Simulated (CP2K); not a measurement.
# Core excitations of formyl cation

Wanted: line positions and strengths at the C K and O K edges of formyl cation.

Program: CP2K 2026.2. Level of theory: linear-response TDDFT with core-valence separation, all-electron GAPW. Results are calculated unless marked as measured.

## 1. The structure

Bond lengths: C1–O2 1.128 Å, C1–H3 1.058 Å. Angles: O2–C1–H3 180.0°.

## 2. Geometry

The start structure is a rough guess, built from the bonding pattern.

The input, run.inp:

```
&GLOBAL
  PROJECT mol
  RUN_TYPE GEO_OPT
  PRINT_LEVEL LOW
  PREFERRED_DIAG_LIBRARY SCALAPACK
&END GLOBAL
&MOTION
  &GEO_OPT
    OPTIMIZER BFGS
    MAX_ITER 60
    MAX_FORCE 6.0E-4
    MAX_DR 6.0E-3
    RMS_DR 3.0E-3
  &END GEO_OPT
&END MOTION
&FORCE_EVAL
  &DFT
    BASIS_SET_FILE_NAME BASIS_MOLOPT_UZH
    POTENTIAL_FILE_NAME POTENTIAL_UZH
    CHARGE 1
    &MGRID
      CUTOFF 320
      REL_CUTOFF 40
    &END MGRID
    &POISSON
      PERIODIC NONE
      PSOLVER WAVELET
    &END POISSON
    &SCF
      EPS_SCF 1.0E-6
      MAX_SCF 60
    &END SCF
    &XC
      &XC_FUNCTIONAL PBE
      &END XC_FUNCTIONAL
    &END XC
  &END DFT
  &SUBSYS
    &CELL
      ABC 10 10 10
      PERIODIC NONE
    &END CELL
    &TOPOLOGY
      &CENTER_COORDINATES
      &END CENTER_COORDINATES
    &END TOPOLOGY
    &COORD
      C    -0.023200    0.000500    0.000000
      O     1.104700   -0.022000    0.000000
      H    -1.081400    0.021500    0.000000
    &END COORD
    &KIND C
      BASIS_SET TZV2P-MOLOPT-PBE-GTH-q4
      POTENTIAL GTH-PBE-q4
    &END KIND
    &KIND O
      BASIS_SET TZV2P-MOLOPT-PBE-GTH-q6
      POTENTIAL GTH-PBE-q6
    &END KIND
    &KIND H
      BASIS_SET TZV2P-MOLOPT-PBE-GTH-q1
      POTENTIAL GTH-PBE-q1
    &END KIND
  &END SUBSYS
&END FORCE_EVAL
```

Started as:

```console
$ OMP_NUM_THREADS=2 cp2k.psmp -i run.inp -o run.out
```

Numbers of over 12 decimals in the logs are rounded to 6 here.

The log of the run:

```text
 [... set-up and first SCF ...]
    16 DIIS/Diag.  0.11E-05    0.5     0.00000074       -21.9153119017 -3.77E-12
  *** SCF run converged in    16 steps ***
  Electronic density on regular grids:         -9.9999999242        0.0000000758
  Core density on regular grids:               10.9999999995       -0.0000000005
  Total charge density on r-space grids:        1.0000000753
  Total charge density g-space grids:           1.0000000753
  Overlap energy of the core charge distribution:               4.46631e-06
[...]
Total charge density on r-space grids:        1.0000001122
  Total charge density g-space grids:           1.0000001122
  Overlap energy of the core charge distribution:               5.08534e-06
  Self energy of the core charge distribution:                -56.279687
  Core Hamiltonian energy:                                     15.869180
  Hartree energy:                                              23.648172
  Exchange-correlation energy:                                 -5.154815
  Total energy:                                               -21.917144
 ENERGY| Total FORCE_EVAL ( QS ) energy [hartree]            -21.917144
```

Elapsed: 40 s, on 2 threads of Arm Neoverse V1, shared host; peak memory 0.62 GiB; 64 s of CPU time.

The optimisation converged. Bond lengths (Å): C1–O2 1.117, C–H 1.103.

## 3. C K edge, PBEh(45%), aug-cc-pVTZ

One atom of each bonding pattern is excited: C1 (bonded to O and H).

The input, run.inp:

```
&GLOBAL
  PROJECT mol
  RUN_TYPE ENERGY
  PRINT_LEVEL LOW
  PREFERRED_DIAG_LIBRARY SCALAPACK
&END GLOBAL
&FORCE_EVAL
  &DFT
    BASIS_SET_FILE_NAME EMSL_BASIS_SETS
    POTENTIAL_FILE_NAME POTENTIAL
    AUTO_BASIS RI_XAS MEDIUM
    CHARGE 1
    &MGRID
      CUTOFF 300
      REL_CUTOFF 50
      NGRIDS 5
    &END MGRID
    &QS
      METHOD GAPW
    &END QS
    &POISSON
      PERIODIC NONE
      PSOLVER WAVELET
    &END POISSON
    &SCF
      SCF_GUESS ATOMIC
      EPS_SCF 1.0E-07
      MAX_SCF 60
    &END SCF
    &XC
      &XC_FUNCTIONAL
        &HYB_GGA_XC_PBEH
          _BETA 0.45
        &END HYB_GGA_XC_PBEH
      &END XC_FUNCTIONAL
      &HF
        FRACTION 0.45
        &MEMORY
          MAX_MEMORY 3600
        &END MEMORY
      &END HF
    &END XC
    &XAS_TDP
      &DONOR_STATES
        DEFINE_EXCITED BY_INDEX
        ATOM_LIST 1
        STATE_TYPES 1s
        N_SEARCH 2
        LOCALIZE
      &END DONOR_STATES
      TAMM_DANCOFF T
      N_EXCITED 30
      GRID C 150 200
      &KERNEL
        RI_REGION 3
        &XC_FUNCTIONAL
          &HYB_GGA_XC_PBEH
            _BETA 0.45
          &END HYB_GGA_XC_PBEH
        &END XC_FUNCTIONAL
        &EXACT_EXCHANGE
          FRACTION 0.45
        &END EXACT_EXCHANGE
      &END KERNEL
    &END XAS_TDP
    &LOCALIZE
    &END LOCALIZE
  &END DFT
  &SUBSYS
    &CELL
      ABC 11 11 11
      PERIODIC NONE
    &END CELL
    &TOPOLOGY
      &CENTER_COORDINATES
      &END CENTER_COORDINATES
    &END TOPOLOGY
    &COORD
      C    -0.004655   -0.000360   -0.000000
      O     1.112631   -0.008701   -0.000000
      H    -1.107976    0.009061    0.000000
    &END COORD
    &KIND C
      BASIS_SET aug-cc-pVTZ
      POTENTIAL ALL
    &END KIND
    &KIND O
      BASIS_SET aug-cc-pVTZ
      POTENTIAL ALL
    &END KIND
    &KIND H
      BASIS_SET aug-cc-pVTZ
      POTENTIAL ALL
    &END KIND
  &END SUBSYS
&END FORCE_EVAL
```

The log of the run:

```text
[banner, memory and clock lines left out]
 [... set-up lines ...]
 [... banner ...]
 TOTAL NUMBERS AND MAXIMUM NUMBERS
  Total number of            - Atomic kinds:                                   3
                             - Atoms:                                          3
                             - Shell sets:                                    35
                             - Shells:                                        37
                             - Primitive Cartesian functions:                 55
                             - Cartesian basis functions:                    135
                             - Spherical basis functions:                    115
  Maximum angular momentum of the orbital basis functions:                     3
 SCF PARAMETERS         Density guess:                                    ATOMIC
                        max_scf:                                              60
                        max_scf_history:                                       0
                        max_diis:                                              4
                        eps_scf:                                        1.00E-07
                        eps_scf_history:                                0.00E+00
                        eps_diis:                                       1.00E-01
                        eps_eigval:                                     1.00E-05
                        level_shift [a.u.]:                             0.000000
                        Mixing method:                           DIRECT_P_MIXING
                        No outer SCF
 Extrapolation method: initial_guess
 Number of electrons:                                                         14
 Number of occupied orbitals:                                                  7
 Number of molecular orbitals:                                                 7
 Number of orbital functions:                                                115
 Number of independent orbital functions:                                    115
 SCF WAVEFUNCTION OPTIMIZATION
  Step     Update method      Time    Convergence         Total energy    Change
     1 P_Mix/Diag. 0.40E+00    6.5     0.29464467      -109.0717316932 -1.09E+02
     2 P_Mix/Diag. 0.40E+00    1.3     0.14325603      -110.8007539806 -1.73E+00
     3 P_Mix/Diag. 0.40E+00    1.3     0.07820237      -111.8508747462 -1.05E+00
     4 DIIS/Diag.  0.42E-01    1.3     0.04686118      -112.4885095714 -6.38E-01
     5 P_Mix/Diag. 0.40E+00    1.2     0.02660039      -113.4553897004 -9.67E-01
     6 DIIS/Diag.  0.70E-01    1.2     0.00918231      -113.4570559177 -1.67E-03
     7 DIIS/Diag.  0.97E-01    1.2     0.03266741      -113.4573218697 -2.66E-04
     8 P_Mix/Diag. 0.40E+00    1.2     0.05763338      -113.4433529846  1.40E-02
     9 P_Mix/Diag. 0.40E+00    1.2     0.02314062      -113.4495797121 -6.23E-03
    10 DIIS/Diag.  0.19E-01    1.2     0.01858578      -113.4537224917 -4.14E-03
    11 P_Mix/Diag. 0.40E+00    1.2     0.04456562      -113.4528866011  8.36E-04
    12 P_Mix/Diag. 0.40E+00    1.2     0.00543848      -113.4551137268 -2.23E-03
    13 DIIS/Diag.  0.15E-01    1.2     0.01030166      -113.4569756410 -1.86E-03
    14 P_Mix/Diag. 0.40E+00    1.2     0.02935469      -113.4568296586  1.46E-04
    15 DIIS/Diag.  0.82E-01    1.2     0.00064567      -113.4577591778 -9.30E-04
    16 DIIS/Diag.  0.19E-01    1.2     0.00522290      -113.4597129457 -1.95E-03
    17 DIIS/Diag.  0.37E-01    1.2     0.00370715      -113.4594696517  2.43E-04
    18 DIIS/Diag.  0.28E-02    1.2     0.00043496      -113.4597921835 -3.23E-04
    19 DIIS/Diag.  0.19E-02    1.2     0.00017696      -113.4597931163 -9.33E-07
    20 DIIS/Diag.  0.26E-05    1.2     0.00000032      -113.4597939744 -8.58E-07
    21 DIIS/Diag.  0.15E-06    1.2     0.00000005      -113.4597939744 -2.46E-12
  *** SCF run converged in    21 steps ***
  Electronic density on regular grids:        -10.1945321527        3.8054678473
  Core density on regular grids:               15.0000000000       -0.0000000000
  Hard and soft densities (Lebedev):          -75.3082887542      -71.5028216345
  Total Rho_soft + Rho1_hard - Rho1_soft      -13.9999992724
  Total charge density (r-space):               1.0000007276
  Total Rho_soft + Rho0_soft (g-space):         1.0000006481
  Overlap energy of the core charge distribution:               1.87734e-05
  Self energy of the core charge distribution:               -103.433341
  Core Hamiltonian energy:                                    -13.954882
  Hartree energy:                                              33.405119
  Exchange-correlation energy:                                 -3.071765
  Hartree-Fock Exchange energy:                                -6.016001
  GAPW| Exc from hard and soft atomic rho1:                    -4.737663
  GAPW| local Eh = 1 center integrals:                        -15.651281
  Total energy:                                              -113.459794
  !===========================================================================!
  !                              XAS TDP                                      !
  !    Starting TDDFPT driven X-rays absorption spectroscopy calculations     !
  !===========================================================================!
  # Create and initialize the XAS_TDP environment
 LOCALIZE| The spread relative to a set of orbitals is computed
 LOCALIZE| Orbitals to be localized: Those with index between          1 and        2
 LOCALIZE| Spread defined by the Berry phase operator
 LOCALIZE| Optimal unitary transformation generated by Jacobi algorithm
  XAS_TDP| Reference calculation: Restricted Closed-Shell Kohn-Sham
  XAS_TDP| Tamm-Dancoff Approximation (TDA): On
  XAS_TDP| Transition Dipole Representation: VELOCITY
  XAS_TDP| EPS_PGF_XAS: 1.0E-05 (= EPS_PGF_ORB)
  XAS_TDP| EPS_FILTER: 1.0E-10
  XAS_TDP| Radial Grid(s) Info: Kind,  na,  nr
                                   C, 150, 200
  XAS_TDP| RI Region's Radius:  3.00 Ang
  XAS_TDP| XC Kernel Functional(s) used for the kernel:
 [... set-up lines ...]
  XAS_TDP| Exact Exchange Kernel: Yes
  EXACT_EXCHANGE| Scale: 0.450
  EXACT_EXCHANGE| Potential : Coulomb
  EXACT_EXCHANGE| EPS_SCREENING: 1.0E-08
  XAS_TDP| Overlap matrix occupation:  1.00
  # Localizing core orbitals for better identification
    Spread Functional     sum_in -w_i ln(|z_in|^2)    sum_in w_i(1-|z_in|^2)
                          sum_in w_i(1-|z_in|^2)/n
    Initial Spread (Berry) :                 0.1521317723        0.1519402644
                                             0.0759701322
    Localization by iterative Jacobi rotation
    Localization  for spin   1 converged in      1 iterations
    Spread Functional     sum_in -w_i ln(|z_in|^2)    sum_in w_i(1-|z_in|^2)
                          sum_in w_i(1-|z_in|^2)/n
    Total Spread (Berry) :                   0.1521315697        0.1519400623
                                             0.0759700312
  # Diagonalize localized MOs wrt the KS matrix in the subspace of each excited
    atom for better donor state identification.
  # Assign the relevant subset of the    2  lowest energy MOs to excited atoms
                    Associated    Associated        Distance to   MO spread (Ang^2)
  Spin  MO index    atom index     atom kind    MO center (Ang)   -w_i ln(|z_ij|^2)
     1         2             1             C          1.486E-04           2.761E-02
  # Integrating the xc kernel on the atomic grids ...
      Excited atom, natoms in RI_REGION:
                 1                    3
  # Computing the RI 3-center Coulomb integrals ...
  # Computing the RI 3-center Exchange integrals for batch    1(/   1) of 1 atoms of kind: C
  # Start of calculations for donor state of type 1s for atom   1 of kind C
    The following localized MO(s) have been associated with the donor state(s)
    based on the overlap with the components of a minimal STO basis:
                                             Spin   MO index     overlap(sum)
                                                1          2          1.00946
    The next best overlap for spin 1 is 0.00000 for MO with index    1
    Mulliken population analysis retricted to the associated MO(s) yields:
                                                  Spin  MO index     charge
                                                     1         2      1.011
    Calculations done:
    First singlet XAS excitation energy (eV):                282.839129
  !===========================================================================!
  !     End of TDDFPT driven X-rays absorption spectroscopy calculations      !
  !===========================================================================!
 ENERGY| Total FORCE_EVAL ( QS ) energy [hartree]           -113.459794
```

The job ended after 37 s (2 threads; peak memory 1.3 GiB).

115 basis functions. The leading line of an atom is its first one with 35 % of the strongest within 2.5 eV of its lowest line over the strength cut. The first lines with a strength over 0.0015, states within 0.01 eV together:

| atom | energy (eV) | states | strength, one atom |
| --- | --- | --- | --- |
| C1 (bonded to O and H) | 282.84 | 2 | 0.1600 |
|  | 288.73 | 1 | 0.0063 |
|  | 292.32 | 1 | 0.0078 |
|  | 294.08 | 2 | 0.0295 |
|  | 296.89 | 2 | 0.0026 |
|  | 297.58 | 1 | 0.0058 |
|  | 298.56 | 2 | 0.0152 |

On this uncorrected scale the thresholds (GW2X ionisation energy less its shift, from the run below) lie at C1 299.9 eV; lines above them are discretised continuum.

Broadened with Gaussians of full width 0.5 eV, alike atoms added (oscillator strength per eV; rows of zeros left out):

| E (eV) | sum |
| --- | --- |
| 282.25 | 0.007 |
| 282.50 | 0.085 |
| 282.75 | 0.274 |
| 283.00 | 0.225 |
| 283.25 | 0.047 |
| 283.50 | 0.002 |
| 288.25 | 0.001 |
| 288.50 | 0.006 |
| 288.75 | 0.012 |
| 289.00 | 0.005 |
| 289.25 | 0.001 |
| 292.00 | 0.005 |
| 292.25 | 0.014 |
| 292.50 | 0.010 |
| 292.75 | 0.002 |
| 293.50 | 0.001 |
| 293.75 | 0.016 |
| 294.00 | 0.051 |
| 294.25 | 0.040 |
| 294.50 | 0.008 |
| 296.50 | 0.002 |
| 296.75 | 0.007 |

## 4. GW2X correction, C K edge

Changed: GW2X switched on. The orbitals of the earlier run with this functional and basis are copied in, so most of the SCF is skipped.

Edit run.inp of step 3 so:

```diff
@@ -25,3 +25,3 @@
     &SCF
-      SCF_GUESS ATOMIC
+      SCF_GUESS RESTART
       EPS_SCF 1.0E-07
@@ -64,2 +64,4 @@
       &END KERNEL
+      &GW2X
+      &END GW2X
     &END XAS_TDP
```

The log of the run:

```text
 [... SCF ...]
 Total energy:                                              -113.459794
 [...]
  # Start of calculations for donor state of type 1s for atom   1 of kind C
    The following localized MO(s) have been associated with the donor state(s)
    based on the overlap with the components of a minimal STO basis:
                                             Spin   MO index     overlap(sum)
                                                1          2          1.00946
    The next best overlap for spin 1 is 0.00000 for MO with index    1
    Mulliken population analysis retricted to the associated MO(s) yields:
                                                  Spin  MO index     charge
                                                     1         2      1.011
    - GW2X correction for donor MO with spin  1 and MO index    2:
                             iteration                convergence (eV)
                                     1                       10.906578
                                     2                        0.886799
                                     3                        0.071668
                                     4                        0.000489
      Final GW2X shift for this donor MO (eV):   7.251259
    Calculations done:
    First singlet XAS excitation energy (eV):                290.090389
    Ionization potentials for XPS (GW2X):                    307.192516
  !===========================================================================!
  !     End of TDDFPT driven X-rays absorption spectroscopy calculations      !
  !===========================================================================!
 ENERGY| Total FORCE_EVAL ( QS ) energy [hartree]           -113.003257
```

Run time: 13 s. Hardware: 2 threads; peak memory 1.3 GiB; 21 s of CPU time.

The closing ENERGY line (-113.003 Ha) differs from the SCF total energy (-113.460 Ha); it is printed after the GW2X step and isn't used here.

Against PBEh(45%) in aug-cc-pVTZ, the leading line moves by +7.25 eV, to 290.09 eV.

| atom | GW2X shift (eV) | core ionisation energy (eV) | leading line (eV) | term value (eV) |
| --- | --- | --- | --- | --- |
| C1 | 7.25 | 307.19 | 290.09 | 17.10 |

## 5. O K edge, PBEh(45%), aug-cc-pVTZ

One atom of each bonding pattern is excited: O2 (bonded to C).

Edit run.inp of step 4 so:

```diff
@@ -45,3 +45,3 @@
         DEFINE_EXCITED BY_INDEX
-        ATOM_LIST 1
+        ATOM_LIST 2
         STATE_TYPES 1s
@@ -52,3 +52,3 @@
       N_EXCITED 30
-      GRID C 150 200
+      GRID O 150 200
       &KERNEL
@@ -64,4 +64,2 @@
       &END KERNEL
-      &GW2X
-      &END GW2X
     &END XAS_TDP
```

The log of the run:

```text
 [... SCF ...]
 Total energy:                                              -113.459794
 [...]
  # Start of calculations for donor state of type 1s for atom   2 of kind O
    The following localized MO(s) have been associated with the donor state(s)
    based on the overlap with the components of a minimal STO basis:
                                             Spin   MO index     overlap(sum)
                                                1          1          1.00160
    The next best overlap for spin 1 is 0.00000 for MO with index    1
    Mulliken population analysis retricted to the associated MO(s) yields:
                                                  Spin  MO index     charge
                                                     1         1      1.002
    Calculations done:
    First singlet XAS excitation energy (eV):                529.138169
  !===========================================================================!
  !     End of TDDFPT driven X-rays absorption spectroscopy calculations      !
  !===========================================================================!
 ENERGY| Total FORCE_EVAL ( QS ) energy [hartree]           -113.459794
```

Elapsed: 12 s, on 2 threads; peak memory 1.2 GiB; 19 s of CPU time.

115 basis functions. The leading line of an atom is its first one with 35 % of the strongest within 2.5 eV of its lowest line over the strength cut. The first lines with a strength over 0.0015, states within 0.01 eV together:

| atom | energy (eV) | states | strength, one atom |
| --- | --- | --- | --- |
| O2 (bonded to C) | 529.14 | 2 | 0.0968 |
|  | 535.61 | 1 | 0.0141 |
|  | 540.25 | 2 | 0.0020 |
|  | 540.79 | 1 | 0.0081 |
|  | 542.31 | 2 | 0.0143 |
|  | 546.24 | 1 | 0.0146 |
|  | 547.47 | 2 | 0.0070 |

On this uncorrected scale the thresholds (GW2X ionisation energy less its shift, from the run below) lie at O2 545.6 eV; lines above them are discretised continuum.

Broadened with Gaussians of full width 0.5 eV, alike atoms added (oscillator strength per eV; rows of zeros left out):

| E (eV) | sum |
| --- | --- |
| 528.50 | 0.002 |
| 528.75 | 0.035 |
| 529.00 | 0.147 |
| 529.25 | 0.158 |
| 529.50 | 0.043 |
| 529.75 | 0.003 |
| 535.25 | 0.006 |
| 535.50 | 0.023 |
| 535.75 | 0.021 |
| 536.00 | 0.005 |
| 538.50 | 0.002 |
| 538.75 | 0.002 |
| 540.00 | 0.002 |
| 540.25 | 0.004 |
| 540.50 | 0.008 |
| 540.75 | 0.015 |
| 541.00 | 0.009 |
| 541.25 | 0.001 |
| 541.75 | 0.001 |
| 542.00 | 0.009 |
| 542.25 | 0.026 |
| 542.50 | 0.019 |
| 542.75 | 0.004 |
| 543.00 | 0.001 |

[end of part 1 of 2]

[Banner, clock and machine lines of the logs are left out without a mark of their own.]

[Logs are printed without paths, hosts, clocks, repeated set-up lines and the standing remarks that a program may print on its own settings, such as how far it seeks lower states.]

[Hosts, paths, dates, database ids (printed as entryN), source tags and the programs' standing remarks are cut or masked in the printed files.]
